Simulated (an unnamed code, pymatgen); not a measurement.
# Indexing a powder pattern

A single-phase powder gives the lines below with neutrons of λ = 2.52 Å. It contains Ta, Te and S.

Calculated pattern (pymatgen): kinematic powder neutron diffraction, constant wavelength, bound coherent scattering lengths of natural elements, Lorentz factor 1/(sin² θ cos θ), nuclear scattering alone, no thermal factor. In this Laue class inequivalent planes fall at the same angle; a line is named by one strong member, which may differ between radiations. Listed are lines of intensity 1 or more between 0° and 80°.

2θ in degrees (relative intensity): 14.509 (73), 29.257 (4.9), 44.522 (1.9), 45.308 (8.5), 46.158 (22), 51.811 (69), 57.777 (48), 60.677 (3.1), 61.311 (100), 69.360 (4.3), 73.854 (1.9), 78.304 (18)

Q: What are the crystal system, the lattice parameters and the possible space groups?

The lines index on hexagonal axes, where 1/d² = 4(h² + hk + k²)/(3a²) + l²/c². Least squares over the listed lines gives 4/(3a²) = 0.092327 and 1/c² = 0.001116 Å⁻².

```
2θ (°)  1/d² obs     hkl  1/d² calc
14.509   0.01004     003    0.01004
29.257   0.04018     006    0.04018
44.522   0.09039     009    0.09039
45.308   0.09344     101    0.09344
46.158   0.09679     012    0.09679
51.811   0.12023     015    0.12023
57.777   0.14701     107    0.14701
60.677   0.16070  0 0 12    0.16070
61.311   0.16375     018    0.16375
69.360   0.20393  1 0 10    0.20393
73.854   0.22736  0 1 11    0.22736
78.304   0.25110  0 0 15    0.25110
```

Cell: a = 3.8002 Å, c = 29.9344 Å; volume 374.4 Å³.

All indices obey -h+k+l=3n, so the lattice is rhombohedrally centred (R). The space group sets no further condition on zones or rows. Absences alone leave R3, R-3, R32, R3m and R-3m; intensities must choose among them.

The lines alone don't give the cell's content. In the model, 3 formula units of Ta2Te2S fill the cell, 25.0 Å³ a site, density 8.64 g/cm³.

The structure behind the pattern is Ta₂Te₂S in R-3m (no. 166):

```
site  atom    x    y       z
  6c    Ta  2/3  1/3  0.7052
  6c    Te    0    0  0.7670
  3a     S    0    0       0
```

The structure is made up (other elements in a known structure type) and was relaxed with DFT (PBE) in that symmetry; it need not be stable.

What the underlying runs cost (Ta2Te2S), all on 4 threads of Arm Neoverse V2, shared host:

| program | run | level | atoms | k-mesh | cutoff | wall time |
| --- | --- | --- | --- | --- | --- | --- |
| pymatgen | neutron powder pattern | – | – | – | – | 1.4 s |
| unnamed code | cell relaxation | PBE | 5 | 8×8×8 | 420 eV | 39 s |

[Logs are printed without paths, hosts, clocks, repeated set-up lines and the standing remarks that a program may print on its own settings, such as how far it seeks lower states.]

[A formula made up here can match a known compound.]
